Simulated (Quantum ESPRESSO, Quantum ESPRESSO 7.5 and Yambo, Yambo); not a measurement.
# Quasiparticle gap of HgBr2 (2H monolayer) in Yambo

Wanted: ground state, empty states, screening and self-energy for HgBr2 (2H monolayer).

Program: Quantum ESPRESSO 7.5 and Yambo 5.3.0. Level of theory: PBE and many-body steps on it, plane waves. Results are calculated unless marked as measured.

### 1. The starting structure

The cell holds 3 atoms: 1 Hg and 2 Br. Its edges and angles: a = 3.945 Å, b = 3.945 Å, c = 15.000 Å, α = 90.0°, β = 90.0°, γ = 120.0°. Vacuum lies along c.

Structure file:

```cif
data_structure
_symmetry_space_group_name_H-M 'P 1'
_symmetry_Int_Tables_number 1
_cell_length_a 3.9452
_cell_length_b 3.9452
_cell_length_c 15.0000
_cell_angle_alpha 90.000
_cell_angle_beta 90.000
_cell_angle_gamma 120.000
_cell_volume 202.19
loop_
_atom_site_label
_atom_site_type_symbol
_atom_site_fract_x
_atom_site_fract_y
_atom_site_fract_z
_atom_site_occupancy
Hg1 Hg 0.33333 0.66667 0.50000 1
Br2 Br 0.66667 0.33333 0.61817 1
Br3 Br 0.66667 0.33333 0.38183 1
```

The structure was relaxed with PBE. The runs that relaxed it are not among those shown. Spin-orbit coupling is left out unless a step names it.

### 2. Ground state

This step: Quantum ESPRESSO 7.5; DFT, PBE, plane waves, norm-conserving pseudopotentials.

The ground-state density comes first.

pw.in

```
&control
  calculation = 'scf'
  prefix = 'x'
  outdir = 'o'
  pseudo_dir = 'pseudo'
/
&system
  ibrav = 0
  nat = 3
  ntyp = 2
  ecutwfc = 76.0
  nbnd = 32
  force_symmorphic = .true.
/
&electrons
  conv_thr = 1e-10
  electron_maxstep = 80
  mixing_beta = 0.5
/
ATOMIC_SPECIES
  Hg 200.59 Hg.upf
  Br 79.904 Br.upf
CELL_PARAMETERS angstrom
  3.9452135888 -0.0000000002 0.0000000000
  -1.9726067942 3.4166551913 0.0000000000
  0.0000000000 0.0000000000 15.0000000000
ATOMIC_POSITIONS crystal
  Hg 0.3333333333 0.6666666667 0.5000000000
  Br 0.6666666667 0.3333333333 0.6181663022
  Br 0.6666666667 0.3333333333 0.3818336978
K_POINTS automatic
  9 9 1 0 0 0
```

Command:

```console
OMP_NUM_THREADS=1 mpirun -n 4 pw.x -nk 4 -in pw.in > pw.out
```

The program printed:

```text
Program PWSCF v.7.5 starts

     This program is part of the open-source Quantum ESPRESSO suite
     for quantum simulation of materials; please cite
         "P. Giannozzi et al., J. Phys.:Condens. Matter 21 395502 (2009);
         "P. Giannozzi et al., J. Phys.:Condens. Matter 29 465901 (2017);
         "P. Giannozzi et al., J. Chem. Phys. 152 154105 (2020);
     in publications or presentations arising from this work. More details at
     Message from routine setup:
     using ibrav=0 with symmetry is DISCOURAGED, use correct ibrav instead

     G-vector sticks info

     bravais-lattice index     =            0
     lattice parameter (alat)  =       7.4554  a.u.
     unit-cell volume          =    1364.4560 (a.u.)^3
     number of atoms/cell      =            3
     number of atomic types    =            2
     number of electrons       =        54.00
     number of Kohn-Sham states=           32
     kinetic-energy cutoff     =      76.0000  Ry
     charge density cutoff     =     304.0000  Ry
     scf convergence threshold =      1.0E-10
     mixing beta               =       0.5000
     number of iterations used =            8  plain     mixing
     Exchange-correlation= PBE
                           (   1   4   3   4   0   0   0)

     celldm(1)=   7.455373  celldm(2)=   0.000000  celldm(3)=   0.000000
     celldm(4)=   0.000000  celldm(5)=   0.000000  celldm(6)=   0.000000

     crystal axes: (cart. coord. in units of alat)
               a(1) = (   1.000000  -0.000000   0.000000 )
               a(2) = (  -0.500000   0.866025   0.000000 )
               a(3) = (   0.000000   0.000000   3.802076 )

     reciprocal axes: (cart. coord. in units 2 pi/alat)
               b(1) = (  1.000000  0.577350 -0.000000 )
               b(2) = (  0.000000  1.154701 -0.000000 )
               b(3) = ( -0.000000 -0.000000  0.263014 )
     Pseudo is Norm-conserving + core correction, Zval = 20.0
     Generated using ONCVPSP code by D. R. Hamann
     Using radial grid of 1262 points,  7 beta functions with:
     Pseudo is Norm-conserving + core correction, Zval = 17.0
     Generated using ONCVPSP code by D. R. Hamann
     Using radial grid of 1098 points,  6 beta functions with:
     Hg               20.00   200.59000     Hg( 1.00)
     Br               17.00    79.90400     Br( 1.00)

     12 Sym. Ops. (no inversion) found

   Cartesian axes

     site n.     atom                  positions (alat units)
         1        Hg     tau(   1) = (  -0.0000000   0.5773503   1.9010378  )
         2        Br     tau(   2) = (   0.5000000   0.2886751   2.3503150  )
         3        Br     tau(   3) = (   0.5000000   0.2886751   1.4517606  )

     number of k points=    12
                       cart. coord. in units 2pi/alat
        k(    1) = (   0.0000000   0.0000000   0.0000000), wk =   0.0246914
        k(    2) = (   0.0000000   0.1283001   0.0000000), wk =   0.1481481
        k(    3) = (   0.0000000   0.2566001   0.0000000), wk =   0.1481481
        k(    4) = (   0.0000000   0.3849002   0.0000000), wk =   0.1481481
        k(    5) = (   0.0000000   0.5132002   0.0000000), wk =   0.1481481
        k(    6) = (   0.1111111   0.1924501   0.0000000), wk =   0.1481481
        k(    7) = (   0.1111111   0.3207501   0.0000000), wk =   0.2962963
        k(    8) = (   0.1111111   0.4490502   0.0000000), wk =   0.2962963
        k(    9) = (   0.1111111   0.5773503   0.0000000), wk =   0.1481481
        k(   10) = (   0.2222222   0.3849002   0.0000000), wk =   0.1481481
        k(   11) = (   0.2222222   0.5132002   0.0000000), wk =   0.2962963
        k(   12) = (   0.3333333   0.5773503   0.0000000), wk =   0.0493827

     Dense  grid:   122299 G-vectors     FFT dimensions: (  45,  45, 160)

     Initial potential from superposition of free atoms

     starting charge      53.9999, renormalised to      54.0000
     Starting wfcs are   28 randomized atomic wfcs +    4 random wfcs

     per-process dynamical memory:    98.8 Mb

     Self-consistent Calculation

     iteration #  1     ecut=    76.00 Ry     beta= 0.50

     Threshold (ethr) on eigenvalues was too large:
     Diagonalizing with lowered threshold

     total energy              =    -874.75683651 Ry
     estimated scf accuracy    <       0.15877252 Ry

     iteration #  2     ecut=    76.00 Ry     beta= 0.50

     total energy              =    -874.80187933 Ry
     estimated scf accuracy    <       0.07748739 Ry

     iteration #  3     ecut=    76.00 Ry     beta= 0.50

     total energy              =    -874.81631067 Ry
     estimated scf accuracy    <       0.00176374 Ry

     iteration #  4     ecut=    76.00 Ry     beta= 0.50

     total energy              =    -874.81657488 Ry
     estimated scf accuracy    <       0.00012797 Ry

     iteration #  5     ecut=    76.00 Ry     beta= 0.50

     total energy              =    -874.81659770 Ry
     estimated scf accuracy    <       0.00001225 Ry

     iteration #  6     ecut=    76.00 Ry     beta= 0.50

     total energy              =    -874.81659884 Ry
     estimated scf accuracy    <       0.00000103 Ry

     iteration #  7     ecut=    76.00 Ry     beta= 0.50

     total energy              =    -874.81659901 Ry
     estimated scf accuracy    <       0.00000005 Ry

     iteration #  8     ecut=    76.00 Ry     beta= 0.50

     total energy              =    -874.81659902 Ry
     estimated scf accuracy    <          2.6E-09 Ry

     iteration #  9     ecut=    76.00 Ry     beta= 0.50

     total energy              =    -874.81659902 Ry
     estimated scf accuracy    <          1.2E-10 Ry

     iteration # 10     ecut=    76.00 Ry     beta= 0.50

     End of self-consistent calculation

          k = 0.0000 0.0000 0.0000 ( 15313 PWs)   bands (ev):

  -114.6324 -62.9817 -62.9817 -62.9458 -60.6578 -60.6578 -60.6578 -60.6578
   -60.6475 -60.6475 -60.6475 -60.6475 -60.6457 -60.6455 -14.9864 -14.6064
    -6.7354  -6.6291  -6.6291  -6.4350  -6.4350  -4.9559  -2.2196  -1.4395
    -1.4395  -1.2650  -1.2650   0.4708   4.3485   5.3344   6.1282   7.2290

          k = 0.0000 0.1283 0.0000 ( 15302 PWs)   bands (ev):

  -114.6324 -62.9819 -62.9818 -62.9458 -60.6578 -60.6578 -60.6578 -60.6577
   -60.6475 -60.6475 -60.6475 -60.6475 -60.6457 -60.6455 -14.9442 -14.5822
    -6.7149  -6.6008  -6.5853  -6.4549  -6.4431  -4.9764  -2.1728  -1.8421
    -1.5609  -1.5488  -1.2753   0.8073   4.7932   5.3932   6.2762   6.4389

          k = 0.0000 0.2566 0.0000 ( 15278 PWs)   bands (ev):

  -114.6324 -62.9822 -62.9819 -62.9458 -60.6578 -60.6578 -60.6577 -60.6577
   -60.6475 -60.6475 -60.6475 -60.6475 -60.6457 -60.6455 -14.8342 -14.5194
    -6.7372  -6.5049  -6.4693  -6.4614  -6.4570  -5.0278  -2.5065  -2.4300
    -1.8175  -1.7781  -1.3009   1.1850   5.0480   5.6704   6.0944   6.6075

          k = 0.0000 0.3849 0.0000 ( 15258 PWs)   bands (ev):

     [... further k-points ...]

     highest occupied, lowest unoccupied level (ev):    -1.2650    0.4708

!    total energy              =    -874.81659902 Ry
     estimated scf accuracy    <          6.5E-11 Ry

     The total energy is the sum of the following terms:
     one-electron contribution =   -2061.08542971 Ry
     hartree contribution      =    1013.85001478 Ry
     xc contribution           =    -144.18591222 Ry
     ewald contribution        =     316.60472812 Ry

     convergence has been achieved in  10 iterations

     XML data file, charge density, pseudopotentials, collected wavefunctions

=------------------------------------------------------------------------------=
   JOB DONE.
=------------------------------------------------------------------------------=
```

Wall time 32 s (4 MPI ranks of Arm Neoverse V1, shared host); peak memory 0.68 GiB.

This step gave:

| Item | Value |
| --- | --- |
| total energy | -11902.4862 eV |
| gap | 1.736 eV |
| k of the valence top | 0, 0, 0 |
| k of the conduction bottom | 0, 0, 0 |
| least direct gap | 1.736 eV |

The gap is direct, at Γ.

### 3. Bands along the symmetry lines

The cheap functional maps the bands first; the places of the edges decide which points the dearer methods must see.

pw.in

```
&control
  calculation = 'bands'
  prefix = 'x'
  outdir = 'o'
  pseudo_dir = 'pseudo'
/
&system
  ibrav = 0
  nat = 3
  ntyp = 2
  ecutwfc = 76.0
  nbnd = 33
  force_symmorphic = .true.
/
&electrons
  conv_thr = 1e-9
  electron_maxstep = 80
  diago_full_acc = .true.
  diago_thr_init = 5e-6
/
ATOMIC_SPECIES
  Hg 200.59 Hg.upf
  Br 79.904 Br.upf
CELL_PARAMETERS angstrom
  3.9452135888 -0.0000000002 0.0000000000
  -1.9726067942 3.4166551913 0.0000000000
  0.0000000000 0.0000000000 15.0000000000
ATOMIC_POSITIONS crystal
  Hg 0.3333333333 0.6666666667 0.5000000000
  Br 0.6666666667 0.3333333333 0.6181663022
  Br 0.6666666667 0.3333333333 0.3818336978
K_POINTS crystal
  25
  0.00000000 0.00000000 0.00000000 1
  0.06250000 0.00000000 0.00000000 1
  0.12500000 0.00000000 0.00000000 1
  0.18750000 0.00000000 0.00000000 1
  0.25000000 0.00000000 0.00000000 1
  0.31250000 0.00000000 0.00000000 1
  0.37500000 0.00000000 0.00000000 1
  0.43750000 0.00000000 0.00000000 1
  0.50000000 0.00000000 0.00000000 1
  0.47916667 0.04166667 0.00000000 1
  0.45833333 0.08333333 0.00000000 1
  0.43750000 0.12500000 0.00000000 1
  0.41666666 0.16666666 0.00000000 1
  0.39583333 0.20833333 0.00000000 1
  0.37500000 0.25000000 0.00000000 1
  0.35416666 0.29166666 0.00000000 1
  0.33333333 0.33333333 0.00000000 1
  0.29166666 0.29166666 0.00000000 1
  0.25000000 0.25000000 0.00000000 1
  0.20833333 0.20833333 0.00000000 1
  0.16666666 0.16666666 0.00000000 1
  0.12500000 0.12500000 0.00000000 1
  0.08333333 0.08333333 0.00000000 1
  0.04166667 0.04166667 0.00000000 1
  0.00000000 0.00000000 0.00000000 1
```

The program printed:

```text
[banner, memory and clock lines left out]
Program PWSCF v.7.5 starts

     Atomic positions and unit cell read from directory:
     o/x.save/

     Message from routine setup:
     using ibrav=0 with symmetry is DISCOURAGED, use correct ibrav instead

     G-vector sticks info

     bravais-lattice index     =            0
     lattice parameter (alat)  =       7.4554  a.u.
     unit-cell volume          =    1364.4560 (a.u.)^3
     number of atoms/cell      =            3
     number of atomic types    =            2
     number of electrons       =        54.00
     number of Kohn-Sham states=           33
     kinetic-energy cutoff     =      76.0000  Ry
     charge density cutoff     =     304.0000  Ry
     Exchange-correlation= PBE
                           (   1   4   3   4   0   0   0)

     celldm(1)=   7.455373  celldm(2)=   0.000000  celldm(3)=   0.000000
     celldm(4)=   0.000000  celldm(5)=   0.000000  celldm(6)=   0.000000

     crystal axes: (cart. coord. in units of alat)
               a(1) = (   1.000000  -0.000000   0.000000 )
               a(2) = (  -0.500000   0.866025   0.000000 )
               a(3) = (   0.000000   0.000000   3.802076 )

     reciprocal axes: (cart. coord. in units 2 pi/alat)
               b(1) = (  1.000000  0.577350 -0.000000 )
               b(2) = (  0.000000  1.154701 -0.000000 )
               b(3) = ( -0.000000 -0.000000  0.263014 )
     Pseudo is Norm-conserving + core correction, Zval = 20.0
     Generated using ONCVPSP code by D. R. Hamann
     Using radial grid of 1262 points,  7 beta functions with:
     Pseudo is Norm-conserving + core correction, Zval = 17.0
     Generated using ONCVPSP code by D. R. Hamann
     Using radial grid of 1098 points,  6 beta functions with:
     Hg               20.00   200.59000     Hg( 1.00)
     Br               17.00    79.90400     Br( 1.00)

     12 Sym. Ops. (no inversion) found

   Cartesian axes

     site n.     atom                  positions (alat units)
         1        Hg     tau(   1) = (  -0.0000000   0.5773503   1.9010378  )
         2        Br     tau(   2) = (   0.5000000   0.2886751   2.3503150  )
         3        Br     tau(   3) = (   0.5000000   0.2886751   1.4517606  )

     number of k points=    25
                       cart. coord. in units 2pi/alat
        k(    1) = (   0.0000000   0.0000000   0.0000000), wk =   0.0800000
        k(    2) = (   0.0625000   0.0360844   0.0000000), wk =   0.0800000
        k(    3) = (   0.1250000   0.0721688   0.0000000), wk =   0.0800000
[...]
[... 13 further rows ...]
        k(   24) = (   0.0416667   0.0721688   0.0000000), wk =   0.0800000
        k(   25) = (   0.0000000   0.0000000   0.0000000), wk =   0.0800000

     Dense  grid:   122299 G-vectors     FFT dimensions: (  45,  45, 160)

     The potential is recalculated from file :
     o/x.save/charge-density

     Starting wfcs are   28 randomized atomic wfcs +    5 random wfcs

     Band Structure Calculation

     End of band structure calculation

          k = 0.0000 0.0000 0.0000 ( 15313 PWs)   bands (ev):

  -114.6325 -62.9819 -62.9819 -62.9460 -60.6578 -60.6578 -60.6578 -60.6578
   -60.6475 -60.6475 -60.6475 -60.6475 -60.6457 -60.6455 -14.9864 -14.6065
    -6.7355  -6.6292  -6.6292  -6.4351  -6.4351  -4.9559  -2.2196  -1.4395
[...]
7.2290

          k = 0.0625 0.0361 0.0000 ( 15288 PWs)   bands (ev):

[...]
7.2651

          k = 0.1250 0.0722 0.0000 ( 15316 PWs)   bands (ev):

[...]
7.3468

[...]
k = 0.0417 0.0722 0.0000 ( 15283 PWs)   bands (ev):

[...]
7.2536

          k = 0.0000 0.0000 0.0000 ( 15313 PWs)   bands (ev):

[...]
-6.7355  -6.6292  -6.6292  -6.4351  -6.4351  -4.9559  -2.2196  -1.4395
    -1.4395  -1.2650  -1.2650   0.4708   4.3485   5.3345   6.1282   7.2288
     7.2289

     XML data file, pseudopotentials, collected wavefunctions
```

The job ended after 20 s (4 MPI ranks; peak memory 0.52 GiB; 81 s of CPU time).

Numbers from this step:

```yaml
gap: 1.736 eV
k_of_the_valence_top: 0, 0, 0
k_of_the_conduction_bottom: 0, 0, 0
least_direct_gap: 1.736 eV
```

The gap is 1.736 eV, as in the run before at this level.

Electronic bands along the path, in eV, zero at the top of the highest filled band:

| point | band 24 | band 25 | band 26 | band 27 | band 28 | band 29 | band 30 | band 31 |
| --- | --- | --- | --- | --- | --- | --- | --- | --- |
| Γ | -0.17 | -0.17 | 0.00 | 0.00 | 1.74 | 5.61 | 6.60 | 7.39 |
| halfway | -1.32 | -0.63 | -0.47 | -0.04 | 2.48 | 6.14 | 7.12 | 7.45 |
| M | -2.02 | -1.07 | -0.10 | -0.08 | 2.08 | 5.43 | 7.15 | 8.31 |
| halfway | -2.05 | -1.47 | -0.43 | -0.07 | 2.35 | 5.57 | 7.80 | 7.90 |
| K | -1.94 | -1.63 | -0.75 | -0.04 | 2.53 | 5.38 | 8.13 | 8.81 |
| halfway | -1.45 | -0.98 | -0.46 | -0.12 | 2.58 | 6.34 | 7.12 | 7.58 |
| Γ | -0.17 | -0.17 | 0.00 | 0.00 | 1.74 | 5.61 | 6.60 | 7.39 |

### 4. Empty states on the mesh, 9×9×1 mesh, 93 bands

The sums over transitions need many empty states on a uniform mesh; this step solves for them.

pw.in

```
&control
  calculation = 'nscf'
  prefix = 'x'
  outdir = 'o'
  pseudo_dir = 'pseudo'
/
&system
  ibrav = 0
  nat = 3
  ntyp = 2
  ecutwfc = 76.0
  nbnd = 93
  force_symmorphic = .true.
/
&electrons
  conv_thr = 1e-9
  electron_maxstep = 80
  diago_full_acc = .true.
  diago_thr_init = 5e-6
/
ATOMIC_SPECIES
  Hg 200.59 Hg.upf
  Br 79.904 Br.upf
CELL_PARAMETERS angstrom
  3.9452135888 -0.0000000002 0.0000000000
  -1.9726067942 3.4166551913 0.0000000000
  0.0000000000 0.0000000000 15.0000000000
ATOMIC_POSITIONS crystal
  Hg 0.3333333333 0.6666666667 0.5000000000
  Br 0.6666666667 0.3333333333 0.6181663022
  Br 0.6666666667 0.3333333333 0.3818336978
K_POINTS automatic
  9 9 1 0 0 0
```

The program printed:

```text
[banner, memory and clock lines left out]
Program PWSCF v.7.5 starts

     Atomic positions and unit cell read from directory:
     o/x.save/

     Message from routine setup:
     using ibrav=0 with symmetry is DISCOURAGED, use correct ibrav instead

     G-vector sticks info

     bravais-lattice index     =            0
     lattice parameter (alat)  =       7.4554  a.u.
     unit-cell volume          =    1364.4560 (a.u.)^3
     number of atoms/cell      =            3
     number of atomic types    =            2
     number of electrons       =        54.00
     number of Kohn-Sham states=           93
     kinetic-energy cutoff     =      76.0000  Ry
     charge density cutoff     =     304.0000  Ry
     Exchange-correlation= PBE
                           (   1   4   3   4   0   0   0)

     celldm(1)=   7.455373  celldm(2)=   0.000000  celldm(3)=   0.000000
     celldm(4)=   0.000000  celldm(5)=   0.000000  celldm(6)=   0.000000

     crystal axes: (cart. coord. in units of alat)
               a(1) = (   1.000000  -0.000000   0.000000 )
               a(2) = (  -0.500000   0.866025   0.000000 )
               a(3) = (   0.000000   0.000000   3.802076 )

     reciprocal axes: (cart. coord. in units 2 pi/alat)
               b(1) = (  1.000000  0.577350 -0.000000 )
               b(2) = (  0.000000  1.154701 -0.000000 )
               b(3) = ( -0.000000 -0.000000  0.263014 )
     Pseudo is Norm-conserving + core correction, Zval = 20.0
     Generated using ONCVPSP code by D. R. Hamann
     Using radial grid of 1262 points,  7 beta functions with:
     Pseudo is Norm-conserving + core correction, Zval = 17.0
     Generated using ONCVPSP code by D. R. Hamann
     Using radial grid of 1098 points,  6 beta functions with:
     Hg               20.00   200.59000     Hg( 1.00)
     Br               17.00    79.90400     Br( 1.00)

     12 Sym. Ops. (no inversion) found

   Cartesian axes

     site n.     atom                  positions (alat units)
         1        Hg     tau(   1) = (  -0.0000000   0.5773503   1.9010378  )
         2        Br     tau(   2) = (   0.5000000   0.2886751   2.3503150  )
         3        Br     tau(   3) = (   0.5000000   0.2886751   1.4517606  )

     number of k points=    12
                       cart. coord. in units 2pi/alat
        k(    1) = (   0.0000000   0.0000000   0.0000000), wk =   0.0246914
        k(    2) = (   0.0000000   0.1283001   0.0000000), wk =   0.1481481
        k(    3) = (   0.0000000   0.2566001   0.0000000), wk =   0.1481481
[...]
k(   11) = (   0.2222222   0.5132002   0.0000000), wk =   0.2962963
        k(   12) = (   0.3333333   0.5773503   0.0000000), wk =   0.0493827

     Dense  grid:   122299 G-vectors     FFT dimensions: (  45,  45, 160)

     The potential is recalculated from file :
     o/x.save/charge-density

     Starting wfcs are   28 randomized atomic wfcs +   65 random wfcs

     Band Structure Calculation

     End of band structure calculation

          k = 0.0000 0.0000 0.0000 ( 15313 PWs)   bands (ev):

  -114.6325 -62.9819 -62.9819 -62.9460 -60.6578 -60.6578 -60.6578 -60.6578
   -60.6475 -60.6475 -60.6475 -60.6475 -60.6457 -60.6455 -14.9864 -14.6065
    -6.7355  -6.6292  -6.6292  -6.4351  -6.4351  -4.9559  -2.2196  -1.4396
[...]
27.6059  27.6059  27.6781  28.1548  28.1548

          k = 0.0000 0.1283 0.0000 ( 15302 PWs)   bands (ev):

[...]
26.9074  27.0739  27.3430  27.6248  27.9396

          k = 0.0000 0.2566 0.0000 ( 15278 PWs)   bands (ev):

[...]
22.7590  22.9786  23.0038  23.1526  23.5471  23.5667  23.8647  24.2066
    24.3601  24.6833  25.1093  25.3663  25.8902  26.1751  26.2047  26.3295
    27.3136  27.3960  27.8167  28.0831  28.5041

          k = 0.0000 0.3849 0.0000 ( 15258 PWs)   bands (ev):

     [... further k-points ...]

     highest occupied, lowest unoccupied level (ev):    -1.2650    0.4708

     XML data file, pseudopotentials, collected wavefunctions
```

Run time: 48 s. Hardware: 4 MPI ranks; peak memory 0.83 GiB; 3.2 min of CPU time.

This step gave:

```yaml
gap: 1.736 eV
k_of_the_valence_top: 0, 0, 0
k_of_the_conduction_bottom: 0, 0, 0
least_direct_gap: 1.736 eV
k_points_computed: 12
lowest_point_of_the_top_converged_band_above_the_valence_top: 29.20 eV
```

On this mesh the gap is 1.736 eV.

(Continued in part 2 of 2.)

[Paths, hosts, dates, memory and timing lines, banners, echoed tables and standing remarks are left out of the program output.]

[Logs are printed without paths, hosts, clocks, repeated set-up lines and the standing remarks that a program may print on its own settings, such as how far it seeks lower states.]

[Runs of the session that timed out or met a known fault of the program may be left out.]

[Hosts, paths, dates, database ids (printed as entryN), source tags and the programs' standing remarks are cut or masked in the printed files.]
